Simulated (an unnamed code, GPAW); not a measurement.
# Work function of arsenene bilayer, AB at several levels

Aim: the work function of both faces of arsenene bilayer, AB, and its spread over functionals and bases.

Method: unnamed-code plane waves; layer without images along its normal, relaxation of atoms and in-plane cell, with D3(BJ) dispersion, in the first sound run; inputs show where later runs differ, in GPAW 26.7.0 and the unnamed code.

Most raw output is cut from this account.

### Step 1. The starting structure

The cell holds 4 atoms: 4 As. Cell: a = 3.610 Å, b = 3.610 Å, c = 19.800 Å, α = 90.0°, β = 90.0°, γ = 120.0°. Regions: layer 1: arsenene, 2 atoms (2 As); layer 2: arsenene, 2 atoms (2 As). Vacuum lies along c.

### Step 2. Relaxing the atoms

The atoms are relaxed first, since the surface dipole, and with it the work function, follows the positions of the outer layers.

File input.yaml:

```yaml
crystal:
  lattice:
    - [3.61, 0.0, 0.0]
    - [-1.805, 3.1263517077, 0.0]
    - [0.0, 0.0, 19.8000000002]
  atoms:
    - { symbol: As, position: [0.6666666667, 0.3333333333, 0.3535353535] }
    - { symbol: As, position: [0.3333333333, 0.6666666667, 0.4242424242] }
    - { symbol: As, position: [0.0, 0.0, 0.5757575758] }
    - { symbol: As, position: [0.6666666667, 0.3333333333, 0.6464646465] }
  periodic: [true, true, false]
kpoints:
  mp_grid: { grid: [9, 9, 1] }
hamiltonian:
  xc: pbe
  dispersion: d3bj
scf:
  occupations: { method: fermi_dirac, width: 0.05 }
relax:
  f_tol: 0.01
  max_steps: 90
  cell: {}
```

Run with:

```sh
dft run input.yaml --threads 4 --pin off --max-ram 8192MiB --backend cpu --events-out ev --progress --plain --runs-dir out
```

Elapsed: 15 s, on 4 threads of Intel Xeon Platinum 8488C (Sapphire Rapids), shared host; peak memory 0.85 GiB.

Relaxation path:

| step | energy less that of the first step (eV) | largest force component (eV/Å) | volume (Å³) |
| --- | --- | --- | --- |
| 1 | 0.0000 | 0.2510 | 399.53 |
| 2 | -0.0241 | 0.1374 | 399.10 |
| 3 | -0.0401 | 0.0475 | 401.91 |
| 4 | -0.0496 | 0.0460 | 408.35 |
| 5 | -0.0358 | 0.1210 | 417.51 |
| 6 | -0.0541 | 0.0027 | 413.01 |
| 7* | -0.0546 | 0.0028 | 413.01 |

Relaxation steps marked * repeat the geometry before them on a plane-wave basis chosen anew for their cell, so energy and pressure can jump there. Relaxation step 5 was tried and not accepted.

Forces are held to the 12 operations that the run works with; a distortion that breaks them can't arise in this run.

| cell as run | before | after | change |
| --- | --- | --- | --- |
| a (Å) | 3.610 | 3.670 | +1.7 % |
| b (Å) | 3.610 | 3.670 | +1.7 % |

The atoms that moved most (Å, along periodic axes as changes of fractional coordinates times the final cell, across vacuum about the mean position):

| atom | dx | dy | dz | length |
| --- | --- | --- | --- | --- |
| As4 | 0.000 | 0.000 | -0.433 | 0.433 |
| As1 | 0.000 | 0.000 | 0.433 | 0.433 |
| As2 | 0.000 | 0.000 | 0.378 | 0.378 |
| As3 | 0.000 | 0.000 | -0.378 | 0.378 |

The relaxed structure:

```cif
data_structure
_symmetry_space_group_name_H-M 'P 1'
_symmetry_Int_Tables_number 1
_cell_length_a 3.6704
_cell_length_b 3.6704
_cell_length_c 35.4000
_cell_angle_alpha 90.000
_cell_angle_beta 90.000
_cell_angle_gamma 120.000
_cell_volume 413.01
loop_
_atom_site_label
_atom_site_type_symbol
_atom_site_fract_x
_atom_site_fract_y
_atom_site_fract_z
_atom_site_occupancy
As1 As 0.66667 0.33333 0.20997 1
As2 As 0.33333 0.66667 0.24797 1
As3 As 0.00000 0.00000 0.31135 1
As4 As 0.66667 0.33333 0.34935 1
```

Numbers from this step:

```yaml
free_energy: -19425.6542 eV
smearing_term_ts: 0.004616 eV
gap_by_band_count: 0.2527 eV
symmetry_operations: 12
```

The relaxation lowered the energy of the cell by 0.0546 eV.

### Step 3. The slab's potential

With the geometry fixed, the planar mean of the potential gives the vacuum level on each side.

This step: GPAW, PAW setups; slab in vacuum (GPAW 26.7.0).

The cell differs from the one that the last finished run ended in (c 35.400 → 18.934 Å).

File run.py:

```python
import json
import numpy as np
from ase import Atoms
from gpaw import GPAW, PW

slab = Atoms(
    ['As', 'As', 'As', 'As'],
    positions=[
        [1.83520, 1.05955, 7.00000],
        [0.00000, 2.11911, 8.34524],
        [0.00000, -0.00000, 10.58875],
        [1.83520, 1.05955, 11.93399]],
    cell=[[3.6704, 0.0, 0.0], [-1.8352, 3.17866, 0.0], [0.0, 0.0, 18.934]],
    pbc=[True, True, False])

slab.calc = GPAW(mode=PW(400), xc='PBE', kpts={'size': (9, 9, 1), 'gamma': True},
                 occupations={'name': 'fermi-dirac', 'width': 0.05}, nbands='140%',
                 convergence={'density': 1e-05}, maxiter=200,
                 poissonsolver={'dipolelayer': 'xy'},
                 symmetry={'tolerance': 1e-3}, txt='slab.txt')
result = {}
energy = slab.get_potential_energy()
fermi = slab.calc.get_fermi_level()
v = slab.calc.get_electrostatic_potential().mean((0, 1)) - fermi
n = slab.calc.get_pseudo_density().mean((0, 1))
L = slab.cell[2, 2]
z = np.arange(len(v)) * L / len(v)
low, high = slab.positions[:, 2].min(), slab.positions[:, 2].max()
below, above = np.interp([low - 4.8, high + 4.8], z, v)
slopes = [np.interp(x, z, np.gradient(v, z)) for x in (low - 4.8, high + 4.8)]
eps = np.array([[slab.calc.get_eigenvalues(k, s) for k in range(len(slab.calc.get_ibz_k_points()))]
                for s in range(slab.calc.get_number_of_spins())]) - fermi
top, bottom = eps[eps < 0].max(), eps[eps > 0].min()
dipole = slab.get_dipole_moment()[2]
print(f'energy {energy:.4f} eV, Fermi level {fermi:.4f} eV, dipole {dipole:.5f} e A')
print(f'potential 4.8 A off the faces, from the Fermi level: lower {below:.4f} eV, upper {above:.4f} eV')
print(f'slope of the potential there: lower {slopes[0]:.5f}, upper {slopes[1]:.5f} eV/A')
print(f'nearest levels on the mesh: {top:.4f} and {bottom:.4f} eV')
print('magnetic moment', round(slab.get_magnetic_moment(), 3))
result.update(energy=energy, fermi=fermi, dipole=dipole, below=below, above=above, slopes=slopes, edges=[top, bottom],
              z=z.tolist(), v=v.tolist(), n=n.tolist(), positions=slab.positions.tolist(),
              forces=slab.get_forces(apply_constraint=False).tolist(), moments=slab.get_magnetic_moments().tolist())
json.dump(result, open('result.json', 'w'))
```

Run with:

```sh
OMP_NUM_THREADS=1 OPENBLAS_NUM_THREADS=1 python run.py
```

Numbers from this step:

```yaml
dipole_along_the_normal: -8.96e-5 e·Å
levels_nearest_the_fermi_level_on_the_mesh: -0.1117, 0.1257 eV from the Fermi level
upper_work_function: 4.181 eV
lower_work_function: 4.181 eV
```

The electrostatic potential energy of an electron (without an applied field's), less the Fermi level, planar mean by z:

| z (Å) | electrostatic potential energy of an electron (without an applied field's), less the Fermi level, planar mean (eV) |
| --- | --- |
| 0.0 | 4.18 |
| 0.5 | 4.18 |
| 1.0 | 4.18 |
| 1.5 | 4.18 |
| 2.0 | 4.18 |
| 2.5 | 4.18 |
| 3.0 | 4.18 |
| 3.5 | 4.18 |
| 4.0 | 4.17 |
| 4.5 | 4.14 |
| 5.0 | 4.01 |
| 5.5 | 3.52 |
| 6.0 | 1.62 |
| 6.5 | -5.10 |
| 7.0 | -14.1 |
| 7.5 | -8.54 |
| 8.0 | -10.6 |
| 8.5 | -12.7 |
| 9.0 | -2.62 |
| 9.5 | 0.649 |
| 10.0 | -3.64 |
| 10.5 | -13.7 |
| 11.0 | -9.65 |
| 11.5 | -9.33 |
| 12.0 | -13.9 |
| 12.5 | -3.76 |
| 13.0 | 2.02 |
| 13.5 | 3.63 |
| 14.0 | 4.04 |
| 14.5 | 4.14 |
| 15.0 | 4.17 |
| 15.5 | 4.18 |
| 16.0 | 4.18 |
| 16.5 | 4.18 |
| 17.0 | 4.18 |
| 17.5 | 4.18 |
| 18.0 | 4.18 |
| 18.5 | 4.18 |

Table of pseudo valence density, planar mean by z:

| z (Å) | pseudo valence density, planar mean (e/Å³) |
| --- | --- |
| 0.00 | -4.7e-6 |
| 0.42 | -4.6e-6 |
| 1.05 | 4.6e-6 |
| 1.47 | 4.7e-6 |
| 2.10 | 0 |
| 2.52 | 7.5e-6 |
| 2.95 | 2.8e-5 |
| 3.58 | 1.5e-4 |
| 4.00 | 4.5e-4 |
| 4.63 | 0.00246 |
| 5.05 | 0.00780 |
| 5.47 | 0.0250 |
| 6.10 | 0.127 |
| 6.52 | 0.245 |
| 7.15 | 0.215 |
| 7.57 | 0.384 |
| 7.99 | 0.329 |
| 8.63 | 0.226 |
| 9.05 | 0.215 |
| 9.68 | 0.169 |
| 10.10 | 0.256 |
| 10.73 | 0.211 |
| 11.15 | 0.384 |
| 11.57 | 0.332 |
| 12.20 | 0.217 |
| 12.62 | 0.195 |
| 13.25 | 0.0442 |
| 13.67 | 0.0140 |
| 14.10 | 0.00436 |
| 14.73 | 7.9e-4 |
| 15.15 | 2.6e-4 |
| 15.78 | 5.2e-5 |
| 16.20 | 1.9e-5 |
| 16.62 | 8.9e-6 |
| 17.25 | -2.5e-6 |
| 17.67 | -3.7e-6 |
| 18.30 | 4.7e-6 |
| 18.72 | 4.7e-6 |

Force by atom:

| atom | x (eV/Å) | y (eV/Å) | z (eV/Å) | size |
| --- | --- | --- | --- | --- |
| As1 | 0.000 | 0.000 | -0.166 | 0.166 |
| As2 | 0.000 | 0.000 | -0.007 | 0.007 |
| As3 | 0.000 | 0.000 | 0.007 | 0.007 |
| As4 | 0.000 | 0.000 | 0.166 | 0.166 |

The potential is flat to 3.4e-4 eV/Å where it is read, so the vacuum is wide enough. The geometry is the other program's minimum (found with a dispersion term); here the largest force on a free atom is 0.17 eV/Å.

### Step 4. OptPBE vdW: xc = "optPBE-vdW"

The same geometry under optPBE-vdW, to see how far the functional moves the levels against the vacuum (the van der Waals functionals take revPBE setups).

run.py, as its differences from that of step 3:

```diff
@@ -15,3 +15,3 @@
 
-slab.calc = GPAW(mode=PW(400), xc='PBE', kpts={'size': (9, 9, 1), 'gamma': True},
+slab.calc = GPAW(mode=PW(400), xc='optPBE-vdW', kpts={'size': (9, 9, 1), 'gamma': True},
                  occupations={'name': 'fermi-dirac', 'width': 0.05}, nbands='140%',
```

Numbers from this step:

```yaml
dipole_along_the_normal: -8.46e-5 e·Å
levels_nearest_the_fermi_level_on_the_mesh: -0.1406, 0.1541 eV from the Fermi level
upper_work_function: 4.395 eV
lower_work_function: 4.395 eV
```

Electrostatic potential energy of an electron (without an applied field's), less the Fermi level, planar mean against z:

| z (Å) | electrostatic potential energy of an electron (without an applied field's), less the Fermi level, planar mean (eV) |
| --- | --- |
| 0.0 | 4.40 |
| 0.5 | 4.40 |
| 1.0 | 4.40 |
| 1.5 | 4.40 |
| 2.0 | 4.40 |
| 2.5 | 4.39 |
| 3.0 | 4.39 |
| 3.5 | 4.39 |
| 4.0 | 4.38 |
| 4.5 | 4.34 |
| 5.0 | 4.19 |
| 5.5 | 3.66 |
| 6.0 | 1.70 |
| 6.5 | -5.07 |
| 7.0 | -14.1 |
| 7.5 | -8.54 |
| 8.0 | -10.6 |
| 8.5 | -12.8 |
| 9.0 | -2.63 |
| 9.5 | 0.630 |
| 10.0 | -3.66 |
| 10.5 | -13.7 |
| 11.0 | -9.66 |
| 11.5 | -9.33 |
| 12.0 | -13.9 |
| 12.5 | -3.72 |
| 13.0 | 2.11 |
| 13.5 | 3.78 |
| 14.0 | 4.22 |
| 14.5 | 4.35 |
| 15.0 | 4.38 |
| 15.5 | 4.39 |
| 16.0 | 4.39 |
| 16.5 | 4.39 |
| 17.0 | 4.40 |
| 17.5 | 4.40 |
| 18.0 | 4.40 |
| 18.5 | 4.40 |

The pseudo valence density, planar mean by z:

| z (Å) | pseudo valence density, planar mean (e/Å³) |
| --- | --- |
| 0.00 | -4.7e-6 |
| 0.42 | -4.6e-6 |
| 1.05 | 4.7e-6 |
| 1.47 | 5.1e-6 |
| 2.10 | 2.0e-6 |
| 2.52 | 1.2e-5 |
| 2.95 | 4.1e-5 |
| 3.58 | 2.1e-4 |
| 4.00 | 5.7e-4 |
| 4.63 | 0.00275 |
| 5.05 | 0.00824 |
| 5.47 | 0.0254 |
| 6.10 | 0.127 |
| 6.52 | 0.245 |
| 7.15 | 0.214 |
| 7.57 | 0.384 |
| 7.99 | 0.329 |
| 8.63 | 0.226 |
| 9.05 | 0.215 |
| 9.68 | 0.169 |
| 10.10 | 0.256 |
| 10.73 | 0.211 |
| 11.15 | 0.384 |
| 11.57 | 0.332 |
| 12.20 | 0.216 |
| 12.62 | 0.194 |
| 13.25 | 0.0445 |
| 13.67 | 0.0145 |
| 14.10 | 0.00473 |
| 14.73 | 9.6e-4 |
| 15.15 | 3.4e-4 |
| 15.78 | 7.3e-5 |
| 16.20 | 2.7e-5 |
| 16.62 | 1.2e-5 |
| 17.25 | -1.9e-6 |
| 17.67 | -3.5e-6 |
| 18.30 | 4.7e-6 |
| 18.72 | 4.7e-6 |

Force by atom:

| atom | x (eV/Å) | y (eV/Å) | z (eV/Å) | size |
| --- | --- | --- | --- | --- |
| As1 | 0.000 | 0.000 | -0.405 | 0.405 |
| As2 | 0.000 | 0.000 | 0.086 | 0.086 |
| As3 | 0.000 | 0.000 | -0.086 | 0.086 |
| As4 | 0.000 | 0.000 | 0.405 | 0.405 |

The upper face's work function is 4.395 eV, against 4.181 eV in the first plane-wave PBE run at this geometry.

### Step 5. Self-consistent run: xc = "revPBE"

The same geometry under revPBE, to see how far the functional moves the levels against the vacuum.

run.py, as its differences from that of step 4:

```diff
@@ -15,3 +15,3 @@
 
-slab.calc = GPAW(mode=PW(400), xc='optPBE-vdW', kpts={'size': (9, 9, 1), 'gamma': True},
+slab.calc = GPAW(mode=PW(400), xc='revPBE', kpts={'size': (9, 9, 1), 'gamma': True},
                  occupations={'name': 'fermi-dirac', 'width': 0.05}, nbands='140%',
```

Numbers from this step:

```
dipole along the normal                    : -8.56e-5 e·Å
levels nearest the Fermi level on the mesh : -0.1257, 0.1398 eV from the Fermi level
upper work function                        : 4.066 eV
lower work function                        : 4.066 eV
```

The upper face's work function is 4.066 eV, against 4.181 eV in the first plane-wave PBE run at this geometry.

### Step 6. Self-consistent run: xc = "LDA"

The same geometry under LDA, to see how far the functional moves the levels against the vacuum.

run.py, as its differences from that of step 5:

```diff
@@ -15,3 +15,3 @@
 
-slab.calc = GPAW(mode=PW(400), xc='revPBE', kpts={'size': (9, 9, 1), 'gamma': True},
+slab.calc = GPAW(mode=PW(400), xc='LDA', kpts={'size': (9, 9, 1), 'gamma': True},
                  occupations={'name': 'fermi-dirac', 'width': 0.05}, nbands='140%',
```

This step gave:

```
dipole along the normal                    : -8.97e-5 e·Å
levels nearest the Fermi level on the mesh : -0.08370, 0.09876 eV from the Fermi level
upper work function                        : 4.467 eV
lower work function                        : 4.467 eV
```

Electrostatic potential energy of an electron (without an applied field's), less the Fermi level, planar mean against z:

| z (Å) | electrostatic potential energy of an electron (without an applied field's), less the Fermi level, planar mean (eV) |
| --- | --- |
| 0.0 | 4.47 |
| 0.5 | 4.47 |
| 1.0 | 4.47 |
| 1.5 | 4.47 |
| 2.0 | 4.47 |
| 2.5 | 4.47 |
| 3.0 | 4.47 |
| 3.5 | 4.46 |
| 4.0 | 4.46 |
| 4.5 | 4.42 |
| 5.0 | 4.30 |
| 5.5 | 3.81 |
| 6.0 | 1.92 |
| 6.5 | -4.76 |
| 7.0 | -13.8 |
| 7.5 | -8.17 |
| 8.0 | -10.3 |
| 8.5 | -12.4 |
| 9.0 | -2.26 |
| 9.5 | 0.983 |
| 10.0 | -3.29 |
| 10.5 | -13.3 |
| 11.0 | -9.28 |
| 11.5 | -8.96 |
| 12.0 | -13.5 |
| 12.5 | -3.43 |
| 13.0 | 2.32 |
| 13.5 | 3.92 |
| 14.0 | 4.33 |
| 14.5 | 4.43 |
| 15.0 | 4.46 |
| 15.5 | 4.46 |
| 16.0 | 4.47 |
| 16.5 | 4.47 |
| 17.0 | 4.47 |
| 17.5 | 4.47 |
| 18.0 | 4.47 |
| 18.5 | 4.47 |

The upper face's work function is 4.467 eV, against 4.181 eV in the first plane-wave PBE run at this geometry.

### Step 7. Real-space grid: mode = "fd"

A real-space grid is a second complete basis, so it checks the plane-wave result.

run.py, as its differences from that of step 6:

```diff
@@ -3,3 +3,3 @@
 from ase import Atoms
-from gpaw import GPAW, PW
+from gpaw import GPAW
 
@@ -15,3 +15,3 @@
 
-slab.calc = GPAW(mode=PW(400), xc='LDA', kpts={'size': (9, 9, 1), 'gamma': True},
+slab.calc = GPAW(mode='fd', h=0.18, xc='PBE', kpts={'size': (9, 9, 1), 'gamma': True},
                  occupations={'name': 'fermi-dirac', 'width': 0.05}, nbands='140%',
```

Numbers from this step:

* dipole along the normal: -3.24e-7 e·Å
* levels nearest the Fermi level on the mesh: -0.1118, 0.1258 eV from the Fermi level
* upper work function: 4.181 eV
* lower work function: 4.181 eV

The upper face's work function is 4.181 eV, against 4.181 eV in the first plane-wave PBE run at this geometry.

### Step 8. Atomic orbitals: mode = "lcao"

Atom-centred orbitals end a few angstrom from the surface, which tests how much the density's tail matters.

run.py, as its differences from that of step 7:

```diff
@@ -15,4 +15,4 @@
 
-slab.calc = GPAW(mode='fd', h=0.18, xc='PBE', kpts={'size': (9, 9, 1), 'gamma': True},
-                 occupations={'name': 'fermi-dirac', 'width': 0.05}, nbands='140%',
+slab.calc = GPAW(mode='lcao', basis='dzp', h=0.18, xc='PBE', kpts={'size': (9, 9, 1), 'gamma': True},
+                 occupations={'name': 'fermi-dirac', 'width': 0.05}, nbands='120%',
                  convergence={'density': 1e-05}, maxiter=200,
```

This step gave:

```yaml
dipole_along_the_normal: 1.32e-5 e·Å
levels_nearest_the_fermi_level_on_the_mesh: -0.1325, 0.1446 eV from the Fermi level
upper_work_function: 3.950 eV
lower_work_function: 3.950 eV
```

The upper face's work function is 3.950 eV, against 4.181 eV in the first plane-wave PBE run at this geometry.

### Step 9. Result by level

The series side by side:

| no. | run | upper work function (eV) |
| --- | --- | --- |
| 1 | pw | 4.181 |
| 2 | optPBE vdW | 4.395 |
| 3 | revPBE | 4.066 |
| 4 | LDA | 4.467 |
| 5 | fd | 4.181 |
| 6 | lcao | 3.950 |

(Part 1 of 2 ends here.)

[Logs are printed without paths, hosts, clocks, repeated set-up lines and the standing remarks that a program may print on its own settings, such as how far it seeks lower states.]

[Hosts, paths, dates, database ids (printed as entryN), source tags and the programs' standing remarks are cut or masked in the printed files.]
